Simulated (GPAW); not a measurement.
# Near-edge structure at the F K edge of PbF2 (Fluorocronite, Fm-3m)

What does one-electron theory with a core hole give for the F K edge of PbF2 (Fluorocronite, Fm-3m)?

Program: GPAW 26.7.0. Level of theory: X-ray absorption from dipole matrix elements to empty bands, plane-wave PAW PBE, without spin-orbit coupling. Results are calculated unless marked as measured.

The database entry behind the starting cell differs from later determinations by our own check (0.1 to 0.3 % short, probably kX units), so it need not match the best structure at ambient conditions.

## 1. Set-up

It takes space group Fm-3m (No. 225, cubic). Conventional cell: a = 5.927 Å, b = 5.927 Å, c = 5.927 Å, α = 90.00°, β = 90.00°, γ = 90.00°. Nearest to Pb lie 8 F at 2.57 Å. Nearest to F lie 4 Pb at 2.57 Å. Farther neighbours and most contacts between anions are not listed.

As a file:

```cif
data_structure
_symmetry_space_group_name_H-M 'Fm-3m'
_symmetry_Int_Tables_number 225
_cell_length_a 5.9273
_cell_length_b 5.9273
_cell_length_c 5.9273
_cell_angle_alpha 90.000
_cell_angle_beta 90.000
_cell_angle_gamma 90.000
_cell_volume 208.25
loop_
_atom_site_label
_atom_site_type_symbol
_atom_site_symmetry_multiplicity
_atom_site_Wyckoff_symbol
_atom_site_fract_x
_atom_site_fract_y
_atom_site_fract_z
_atom_site_occupancy
Pb1 Pb 4 a 0.00000 0.00000 0.00000 1
F1 F 8 c 0.25000 0.25000 0.75000 1
```

## 2. The field without a hole

The ground state comes first: it tells whether the system has a gap, which decides how the excited electron is treated.

File scf.py:

```python
import numpy as np
from ase import Atoms
from ase.parallel import parprint, paropen
from gpaw import GPAW, PW, FermiDirac, Mixer, MixerDif, setup_paths
from gpaw.test import gen
setup_paths.insert(0, '.')
gen('F', name='nch1s', xcname='PBE', corehole=(1, 0, 0), write_xml=True)
from gpaw.mpi import world
world.barrier()

atoms = Atoms('PbF2',
    cell=[[0, 2.96366, 2.96366],
     [2.96366, 0, 2.96366],
     [2.96366, 2.96366, 0]],
    scaled_positions=[[0, 0, 0],
     [0.75, 0.75, 0.75],
     [0.25, 0.25, 0.25]],
    pbc=True)
atoms.calc = calc = GPAW(legacy_gpaw=True, mode=PW(500), xc='PBE', setups={1: 'nch1s'},
    kpts={'size': (7, 7, 7), 'gamma': True}, occupations=FermiDirac(0.05),
    charge=0, mixer=Mixer(0.1, 5, 50), maxiter=150,
    convergence={'density': 0.0001}, txt='scf.txt')
energy = atoms.get_potential_energy() + calc.get_reference_energy()
ef = calc.get_fermi_level()
out = dict(energy=energy, fermi=ef, forces=atoms.get_forces().tolist())
parprint(f'all-electron energy {energy:.4f} eV, Fermi level {ef:.4f} eV')
ev = np.array([[calc.get_eigenvalues(k, s) for k in range(len(calc.get_ibz_k_points()))] for s in range(calc.get_number_of_spins())])
out['homo'], out['lumo'], out['counts'] = ev[ev < ef].max(), ev[ev > ef].min(), sorted(set((ev < ef).sum((0, 2)).tolist()))
out['filled'] = (ev[:, 0] < ef).sum(1).tolist()
import json
with paropen('out.json', 'w') as f:
    json.dump(out, f)
```

On the command line:

```console
OMP_NUM_THREADS=1 mpirun -n 4 gpaw python scf.py
```

Numbers of over 12 decimals in the logs are rounded to 6 here.

Output:

```text
Input parameters:
  convergence: {density: 0.0001}
  kpts: {gamma: True,
         size: (7, 7, 7)}
  maxiter: 150
  mixer: {backend: pulay,
          beta: 0.1,
          method: separate,
          nmaxold: 5,
          weight: 50}
  mode: {ecut: 500.0,
         name: pw}
  occupations: {fixmagmom: False,
                name: fermi-dirac,
                width: 0.05}
  setups: {1: nch1s}
  xc: PBE

Initialize ...

[... PAW data sets ...]

Reference energy: -572702.625076  # eV

Spin-paired calculation

[... convergence settings ...]
Symmetries present (total): 24
  [... symmetry matrices ...]

343 k-points: 7 x 7 x 7 Monkhorst-Pack grid
20 k-points in the irreducible part of the Brillouin zone
       k-points in crystal coordinates                weights
   0:     0.00000000    0.00000000    0.00000000          1/343
   1:     0.14285714    0.14285714    0.00000000          6/343
   2:     0.14285714    0.14285714    0.14285714          8/343
   3:     0.28571429    0.14285714    0.14285714         12/343
   4:     0.28571429    0.28571429    0.00000000          6/343
   5:     0.28571429    0.28571429    0.14285714         24/343
   6:     0.28571429    0.28571429    0.28571429          8/343
   7:     0.42857143   -0.28571429   -0.28571429         12/343
   8:     0.42857143    0.28571429   -0.42857143         48/343
   9:     0.42857143    0.28571429   -0.28571429         24/343
          ...
  19:     0.42857143    0.42857143    0.42857143          8/343

Wave functions: Plane wave expansion
  Cutoff energy: 500.000 eV
  Number of coefficients (min, max): 1315, 1363
  Pulay-stress correction: 0.000000 eV/Ang^3 (de/decut=0.000000)
  Using FFTW library
  Wavefunction extrapolation:
    Improved wavefunction reuse through dual PAW basis

Occupation numbers: Fermi-Dirac:
  width: 0.0500  # eV

Eigensolver
   Davidson(niter=2)

Densities:
  Coarse grid: 24*24*24 grid
  Fine grid: 48*48*48 grid
  Total Charge: 0.000000

Density mixing:
  Method: separate
  Backend: pulay
  Linear mixing parameter: 0.1
  old densities: 5
  Width of damping distribution: 1.1
  Damping of long wavelength oscillations: 50

[... Hamiltonian set-up ...]
Number of atoms: 3
Number of atomic orbitals: 17
Number of bands in calculation: 17
Number of valence electrons: 28
Bands to converge: occupied

... initialized

Initializing position-dependent things.

Density initialized from atomic densities
Creating initial wave functions:
  17 bands from LCAO basis set

                     F

            F

       Pb

Atomic positions and initial magnetic moments

Positions:
   0 Pb     0.000000    0.000000    0.000000    ( 0.0000,  0.0000,  0.0000)
   1 F      4.445490    4.445490    4.445490    ( 0.0000,  0.0000,  0.0000)
   2 F      1.481830    1.481830    1.481830    ( 0.0000,  0.0000,  0.0000)

Unit cell:
           periodic     x           y           z      points  spacing
  1. axis:    yes    0.000000    2.963660    2.963660    24     0.1426
  2. axis:    yes    2.963660    0.000000    2.963660    24     0.1426
  3. axis:    yes    2.963660    2.963660    0.000000    24     0.1426

  Lengths:   4.191248   4.191248   4.191248
  Angles:   60.000000  60.000000  60.000000

Effective grid spacing dv^(1/3) = 0.1556

iter:   1   -15.821500
iter:   2   -14.980205   -0.56  -1.14
iter:   3   -14.208501   -0.33  -1.23
iter:   4   -14.212430   -1.73  -1.48
iter:   5   -14.207785c  -2.89  -1.81
iter:   6   -14.214962c  -2.93  -2.15
iter:   7   -14.211784c  -2.66  -2.22
iter:   8   -14.211503c  -3.62  -2.77
iter:   9   -14.210969c  -3.93  -3.11
iter:  10   -14.210973c  -5.38  -3.49
iter:  11   -14.210973c  -6.28  -3.89
iter:  12   -14.210973c  -7.02  -4.39c
iter:  13   -14.210974c  -6.80  -4.47c
iter:  14   -14.210973c  -7.00  -4.51c
iter:  15   -14.210973c  -7.81c -5.00c

Converged after 15 iterations.

Dipole moment: (-0.000000, -0.000000, -0.000000) |e|*Ang

Energy contributions relative to reference atoms: (reference = -572702.625076)

Kinetic:        +28.311944
Potential:      -28.440043
External:        +0.000000
XC:             -14.445373
Entropy (-ST):   -0.000000
Local:           +0.362499
SIC:             +0.000000
--------------------------
Free energy:    -14.210973
Extrapolated:   -14.210973

Showing only first 2 kpts
 Kpt  Band  Eigenvalues  Occupancy
  0    12      0.52946    2.00000
  0    13      0.52946    2.00000
  0    14      9.26722    0.00000
  0    15      9.26722    0.00000

  1    12      0.65430    2.00000
  1    13      0.97603    2.00000
  1    14      8.39823    0.00000
  1    15      9.51217    0.00000

Fermi level: 4.01552

Gap: 4.391 eV
Transition (v -> c):
  (s=0, k=9, n=13, [0.43, 0.29, -0.29]) -> (s=0, k=16, n=14, [0.43, 0.43, 0.00])
Direct/indirect transitions are different
Direct gap: 4.605 eV
Transition at: (s=0, k=16, n=13, [0.43, 0.43, 0.00])

Forces in eV/Ang:
  0 Pb    0.00000    0.00000    0.00000
  1 F     0.00000   -0.00000   -0.00000
  2 F    -0.00000   -0.00000   -0.00000
Scalar-relativistic atomic PBE calculation for F (Fluorine, Z=9)
Core hole in 1s state (1s occupation: 2.0)
300 radial gridpoints.
|------------------------------------------------|
|------------------------------------------------|
[... the atom generator's iteration count ...]

Energy contributions:
-------------------------
Kinetic:      +99.650231
XC:           -10.213739
Potential:   -189.177126
-------------------------
Total:        -99.740635

state      eigenvalue         ekin         rmax
-----------------------------------------------
1s^2.0 :   -24.376589    37.227293        0.114
2s^2.0 :    -1.098729     4.184364        0.764
2p^5.0 :    -0.408283     3.365383        0.707
-----------------------------------------------
(units: Bohr and Hartree)

Generating PAW setup
Kinetic energy of the core from tauc = 74.529793
Cutoffs:
rc(s)=1.200
rc(p)=1.200
rc(d)=1.200
rc(vbar)=1.080
rc(comp)=1.200
rc(nct)=1.200

Kinetic energy of the core states: 74.454586
Charge: 0.0
Core electrons: 2.0
Valence electrons: 7.0
Pseudo-core charge: 0.000368
Shape function alpha=6.944
Pseudo-electron charge 6.025586
state    eigenvalue         norm
--------------------------------
2s(2) :    -1.098729     1.064204
*s    :    -0.098729
2p(5) :    -0.408283     0.779362
*p    :     0.591717
*d    :     0.000000
--------------------------------

Diagonalizing with gridspacing h=0.050

state   all-electron     PAW
-------------------------------
2s:      -1.098729    -1.100423
2p:      -0.408283    -0.410405
*d:                    0.052031
*f:                    0.079032
-------------------------------
all-electron energy -572716.8360 eV, Fermi level 4.0155 eV
```

Run time: 5.3 s. Hardware: 4 MPI ranks of Arm Neoverse V2, shared host; peak memory 0.18 GiB; 21 s of CPU time.

The mesh shows a gap of 4.39 eV, so the hole is first treated in a charged cell, without the excited electron.

## 3. Spectrum without a core hole, F atom 2

Without a hole the spectrum is the empty density of states of the right symmetry on the absorber, weighted by matrix elements. It needs only the small cell and serves as the baseline. The data set with a hole of occupation 0 only carries the core orbital.

The absorber has 4 Pb at 2.57 Å (tetrahedral, site symmetry -43m).

File xas.py:

```python
import numpy as np
from ase import Atoms
from ase.parallel import parprint, paropen
from gpaw import GPAW, PW, FermiDirac, Mixer, MixerDif, setup_paths
from gpaw.test import gen
setup_paths.insert(0, '.')
gen('F', name='nch1s', xcname='PBE', corehole=(1, 0, 0), write_xml=True)
from gpaw.mpi import world
world.barrier()

atoms = Atoms('PbF2',
    cell=[[0, 2.96366, 2.96366],
     [2.96366, 0, 2.96366],
     [2.96366, 2.96366, 0]],
    scaled_positions=[[0, 0, 0],
     [0.75, 0.75, 0.75],
     [0.25, 0.25, 0.25]],
    pbc=True)
atoms.calc = calc = GPAW(legacy_gpaw=True, mode=PW(500), xc='PBE', setups={1: 'nch1s'},
    kpts={'size': (7, 7, 7), 'gamma': True}, occupations=FermiDirac(0.02),
    charge=0, mixer=Mixer(0.1, 5, 50), maxiter=150,
    convergence={'density': 0.0001}, txt='scf.txt')
energy = atoms.get_potential_energy() + calc.get_reference_energy()
ef = calc.get_fermi_level()
out = dict(energy=energy, fermi=ef, forces=atoms.get_forces().tolist())
parprint(f'all-electron energy {energy:.4f} eV, Fermi level {ef:.4f} eV')
ev = np.array([[calc.get_eigenvalues(k, s) for k in range(len(calc.get_ibz_k_points()))] for s in range(calc.get_number_of_spins())])
out['homo'], out['lumo'], out['counts'] = ev[ev < ef].max(), ev[ev > ef].min(), sorted(set((ev < ef).sum((0, 2)).tolist()))
out['filled'] = (ev[:, 0] < ef).sum(1).tolist()

from ase.units import Ha
from gpaw.xas import dipole_matrix_elements
nb = int(calc.get_number_of_electrons() / 2) + 34
top = nb
nscf = calc.fixed_density(kpts={'size': (4, 4, 4), 'gamma': True},
    convergence={'eigenstates': 1.0}, txt='nscf.txt')
nscf.diagonalize_full_hamiltonian(nbands=nb)
cell = atoms.cell.array
ops = [cell.T @ U.T @ np.linalg.inv(cell.T) for U in nscf.wfs.kd.symmetry.op_scc]
filled = [14]  # bands filled in the ground state, by spin
E = np.arange(-25, 34, 0.1)
fwhm = np.interp(E, [4, 25], [0.9, 3.5])
Y, X, zero, highest = 0, 0, 1e9, 1e9
for spin in range(nscf.get_number_of_spins()):
    wfs = nscf.wfs
    A = dipole_matrix_elements(wfs.setups[1])
    eps = np.zeros((wfs.kd.nibzkpts, nb))
    d = np.zeros((3, A.shape[1], wfs.kd.nibzkpts, nb), complex)
    for kpt in wfs.kpt_u:
        if kpt.s == spin and 1 in kpt.P_ani:
            eps[kpt.k] = kpt.eps_n * Ha
            d[:, :, kpt.k] = (kpt.weight * wfs.nspins / 2) ** 0.5 * np.inner(A, kpt.P_ani[1])
    world.sum(eps)
    world.sum(d)
    T = np.einsum('amkn,bmkn->abkn', d, d.conj()).real
    T = sum(np.einsum('ai,ijkn,bj->abkn', R, T, R) for R in ops) / len(ops)
    empty = np.ones_like(eps, bool) & (np.arange(nb) >= filled[spin])
    zero, highest = min(zero, eps[empty].min()), min(highest, eps[:, top - 1].min())
    lines = [(eps, T, empty)] if spin == 0 else lines + [(eps, T, empty)]
for eps, T, empty in lines:
    f = np.einsum('aakn->akn', T).reshape(3, -1)
    x = eps.ravel() - zero
    w = np.interp(x, E, fwhm) / 2.35482
    g = np.exp(-0.5 * ((E[:, None] - x) / w) ** 2) / (w * (2 * np.pi) ** 0.5)
    Y = Y + (f * empty.ravel()) @ g.T
    X = X + (f * ~empty.ravel()) @ g.T
out.update(E=E.round(2).tolist(), xas=Y.tolist(), xes=X.tolist(), zero=zero, valid=highest - zero, nk=len(eps), nb=nb)
for i in range(0, len(E), 10):
    parprint(f'{E[i]:7.2f}', *(f'{v:10.3e}' for v in Y[:, i]))
import json
with paropen('out.json', 'w') as f:
    json.dump(out, f)
```

On the command line:

```console
OMP_NUM_THREADS=1 mpirun -n 4 gpaw python xas.py
```

Output:

```text
Input parameters:
  convergence: {density: 0.0001}
  kpts: {gamma: True,
         size: (7, 7, 7)}
  maxiter: 150
  mixer: {backend: pulay,
          beta: 0.1,
          method: separate,
          nmaxold: 5,
          weight: 50}
  mode: {ecut: 500.0,
         name: pw}
  occupations: {fixmagmom: False,
                name: fermi-dirac,
                width: 0.02}
  setups: {1: nch1s}
  xc: PBE

Initialize ...

[...]
*p    :     0.591717
*d    :     0.000000
--------------------------------

Diagonalizing with gridspacing h=0.050

state   all-electron     PAW
-------------------------------
2s:      -1.098729    -1.100423
2p:      -0.408283    -0.410405
*d:                    0.052031
*f:                    0.079032
-------------------------------
all-electron energy -572716.8360 eV, Fermi level 4.0155 eV
[...]
32.00  2.521e-05  2.521e-05  2.521e-05
  33.00  2.137e-05  2.137e-05  2.137e-05
[key lines of the parts left out:]
Converged after 15 iterations.
Dipole moment: (-0.000000, -0.000000, -0.000000) |e|*Ang
Free energy:    -14.210973
Fermi level: 4.01552
```

The job ended after 17 s (4 MPI ranks; peak memory 0.39 GiB).

The F K spectrum, F atom 2, no core hole (energy from the lowest empty level; intensity scaled to a mean of 1 over the first 20 eV):

```
E (eV)  intensity
  -2.0       0.00
  -1.5       0.00
  -1.0       0.00
  -0.5       0.01
   0.0       0.20
   0.5       1.18
   1.0       1.82
   1.5       1.19
   2.0       1.34
   2.5       2.89
   3.0       3.97
   3.5       3.08
   4.0       0.75
   4.5       0.14
   5.0       0.10
   5.5       0.20
   6.0       0.38
   6.5       0.36
   7.0       0.26
   7.5       0.16
   8.0       0.15
   8.5       0.29
   9.0       0.54
   9.5       0.78
  10.0       0.93
  10.5       1.04
  11.0       1.17
  11.5       1.33
  12.0       1.57
  12.5       1.85
  13.0       1.96
  13.5       1.75
  14.0       1.32
  14.5       0.91
  15.0       0.64
  15.5       0.52
  16.0       0.50
  16.5       0.51
  17.0       0.53
  17.5       0.56
  18.0       0.60
  18.5       0.65
  19.0       0.70
  19.5       0.75
  20.0       0.82
  20.5       0.90
  21.0       0.99
  21.5       1.08
  22.0       1.14
  22.5       1.18
  23.0       1.18
  23.5       1.15
  24.0       1.09
  24.5       1.03
  25.0       0.97
  25.5       0.92
  26.0       0.89
  26.5       0.89
  27.0       0.93
  27.5       1.00
  28.0       1.11
  28.5       1.20
  29.0       1.25
  29.5       1.24
  30.0       1.15
  30.5       1.01
  31.0       0.85
  31.5       0.70
  32.0       0.59
```

Main maxima below 24 eV (height): 0.9 eV (1.82), 3.1 eV (4.03), 6.2 eV (0.40), 12.9 eV (1.96) and 22.7 eV (1.19). A K edge sees empty p states on the absorber.

The same matrix elements for filled bands give the F K emission of F atom 2 (ground-state approximation; energy from the lowest empty level, largest value 1):

```
E (eV)  emission
-24.00      0.00
-23.25      0.00
-22.50      0.00
-21.75      0.00
-21.00      0.00
-20.25      0.00
-19.50      0.00
-18.75      0.00
-18.00      0.00
-17.25      0.00
-16.50      0.00
-15.75      0.00
-15.00      0.00
-14.25      0.00
-13.50      0.00
-12.75      0.00
-12.00      0.00
-11.25      0.02
-10.50      0.08
 -9.75      0.03
 -9.00      0.01
 -8.25      0.17
 -7.50      0.63
 -6.75      0.84
 -6.00      0.84
 -5.25      0.19
 -4.50      0.26
 -3.75      0.05
 -3.00      0.00
 -2.25      0.00
 -1.50      0.00
 -0.75      0.00
  0.00      0.00
  0.75      0.00
  1.50      0.00
  2.25      0.00
  3.00      0.00
```

Emission maxima: -10.4 eV (0.08), -6.4 eV (1.00) and -4.6 eV (0.26).

## 4. Reference energy of the supercell

The photon energy needs a difference of total energies, so the cell and mesh of the coming hole run are first run without a hole.

scf.py, as its differences from that of step 2:

```diff
@@ -10,12 +10,27 @@
 
-atoms = Atoms('PbF2',
-    cell=[[0, 2.96366, 2.96366],
-     [2.96366, 0, 2.96366],
-     [2.96366, 2.96366, 0]],
+atoms = Atoms('Pb6F12',
+    cell=[[5.92732, 2.96366, 2.96366],
+     [-2.96366, 2.96366, -5.92732],
+     [-2.96366, 2.96366, 5.92732]],
     scaled_positions=[[0, 0, 0],
-     [0.75, 0.75, 0.75],
-     [0.25, 0.25, 0.25]],
+     [0.66666667, 0.33333333, 0],
+     [0.33333333, 0.16666667, 0.5],
+     [0.33333333, 0.66666667, 0],
+     [0, 0.5, 0.5],
+     [0.66666667, 0.83333333, 0.5],
+     [0, 0.125, 0.375],
+     [0.66666667, 0.45833333, 0.375],
+     [0.33333333, 0.29166667, 0.875],
+     [0.33333333, 0.79166667, 0.375],
+     [0, 0.625, 0.875],
+     [0.66666667, 0.95833333, 0.875],
+     [0.33333333, 0.04166667, 0.125],
+     [0, 0.375, 0.125],
+     [0.66666667, 0.20833333, 0.625],
+     [0.66666667, 0.70833333, 0.125],
+     [0.33333333, 0.54166667, 0.625],
+     [0, 0.875, 0.625]],
     pbc=True)
-atoms.calc = calc = GPAW(legacy_gpaw=True, mode=PW(500), xc='PBE', setups={1: 'nch1s'},
-    kpts={'size': (7, 7, 7), 'gamma': True}, occupations=FermiDirac(0.05),
+atoms.calc = calc = GPAW(legacy_gpaw=True, mode=PW(500), xc='PBE', setups={6: 'nch1s'},
+    kpts={'size': (2, 2, 2), 'gamma': True}, occupations=FermiDirac(0.02),
     charge=0, mixer=Mixer(0.1, 5, 50), maxiter=150,
```

On the command line:

```console
OMP_NUM_THREADS=1 mpirun -n 4 gpaw python scf.py
```

Output:

```text
Input parameters:
  convergence: {density: 0.0001}
  kpts: {gamma: True,
         size: (2, 2, 2)}
  maxiter: 150
  mixer: {backend: pulay,
          beta: 0.1,
          method: separate,
          nmaxold: 5,
          weight: 50}
  mode: {ecut: 500.0,
         name: pw}
  occupations: {fixmagmom: False,
                name: fermi-dirac,
                width: 0.02}
  setups: {6: nch1s}
  xc: PBE

Initialize ...

[...]
2s(2) :    -1.098729     1.064204
*s    :    -0.098729
2p(5) :    -0.408283     0.779362
*p    :     0.591717
*d    :     0.000000
--------------------------------

Diagonalizing with gridspacing h=0.050

state   all-electron     PAW
-------------------------------
2s:      -1.098729    -1.100423
2p:      -0.408283    -0.410405
*d:                    0.052031
*f:                    0.079032
-------------------------------
all-electron energy -3436301.0485 eV, Fermi level 3.9840 eV
[key lines of the parts left out:]
Converged after 14 iterations.
Dipole moment: (0.000000, -0.000000, -0.000000) |e|*Ang
Free energy:    -85.298703
Fermi level: 3.98396
```

Elapsed: 38 s, on 4 MPI ranks; peak memory 0.3 GiB; 2.5 min of CPU time.

Reference energy: -3436301.049 eV with the cores included.

(Continued in part 2 of 3.)

[Banner, clock and machine lines of the logs are left out without a mark of their own.]

[Logs are printed without paths, hosts, clocks, repeated set-up lines and the standing remarks that a program may print on its own settings, such as how far it seeks lower states.]

[Hosts, paths, dates, database ids (printed as entryN), source tags and the programs' standing remarks are cut or masked in the printed files.]

[Lists of maxima count a maximum above −3 eV only where it reaches 4 % of the highest in the window and stands out from its surroundings by 2 % of it (1.5 % where it reaches 55 %); shoulders and weaker maxima are passed over, and of the rest the first, up to two pre-edge ones and the few strongest are named.]
